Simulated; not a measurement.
# TiSe2 monolayer (1T): energy less the reference against strain, fitted and tested on a withheld row

System: TiSe2 monolayer (1T), 1 Ti and 2 Se in the cell. From the study “TiSe2 monolayer (1T) under uniaxial strain along a, the zigzag direction, with the width clamped”.

Method: DFT PBEsol, scalar-relativistic, plane waves, PAW; PAW set soft_1. Settings shared by all rows: cutoff 420 eV, 15×15×1 k-mesh. The width is clamped, so the contraction across the strain that a free sheet shows is left out. The starting cell was built on a prototype and not taken from a measurement. The PAW files were made for PBE; the program adapts parts of them to the functional of the run, but their partial waves stay those of PBE, an approximation that was not tested in this session. Only the zone centre was solved, so an instability at another wavevector cannot show here.

Energies are extrapolated to zero smearing, and E0 is that at rest; the cell is clamped and the atoms are relaxed; all runs use 15×15×1 k points and Methfessel-Paxton smearing of 0.2 eV.

The table, with one value held back:

```
strain (%)  energy less the reference (meV/atom)
        -3                                  6.52
        -2                                  2.88
        -1                                  0.70
         0                                  0.00
         1                                  0.71
         2                                     ?
         3                                  5.99
         4                                 10.48
         5                                 16.16
```

Choose a law, fit it, and give the withheld energy less the reference (strain = 2 %).

**Law.** Counted from rest, the energy starts with the square of the strain, and a cubic term holds the first anharmonic part. In symbols, E = c2 x² + c3 x³, x in %, with energy less the reference in meV/atom.

**Fit.** Least squares on 7 rows gives c2 = 0.69538 and c3 = -0.0098612.

| strain (%) | computed | fit | computed − fit |
| --- | --- | --- | --- |
| -3 | 6.52 | 6.525 | -0.005 |
| -2 | 2.88 | 2.860 | 0.020 |
| -1 | 0.70 | 0.705 | -0.005 |
| 1 | 0.71 | 0.686 | 0.024 |
| 3 | 5.99 | 5.992 | -0.002 |
| 4 | 10.48 | 10.495 | -0.015 |
| 5 | 16.16 | 16.152 | 0.008 |

The cubic term is negative, so stretching costs less than compression of the same size.

**Prediction.** At strain = 2 % the law predicts 2.703 meV/atom. The computed value is 2.73 meV/atom, 0.027 above the prediction. The row lies between fitted rows, so this is an interpolation. The miss is 2 times the rms residual of the fit, 0.014.

Measured cost of this study's runs, whether or not they are used above (PBEsol, TiSe2, 3 atoms, k-mesh 15×15×1, cutoff 420 eV), all on 4 threads of Arm Neoverse N1, shared host:

| run | runs | wall time |
| --- | --- | --- |
| cell relaxation | 2 | 36 to 37 s each |
| DFPT phonons | 9 | 3.6 to 5.8 min each |
| relaxation of atoms | 8 | 57 to 74 s each |

[Logs are printed without paths, hosts, clocks, repeated set-up lines and the standing remarks that a program may print on its own settings, such as how far it seeks lower states.]

[Hosts, paths, dates, database ids (printed as entryN), source tags and the programs' standing remarks are cut or masked in the printed files.]
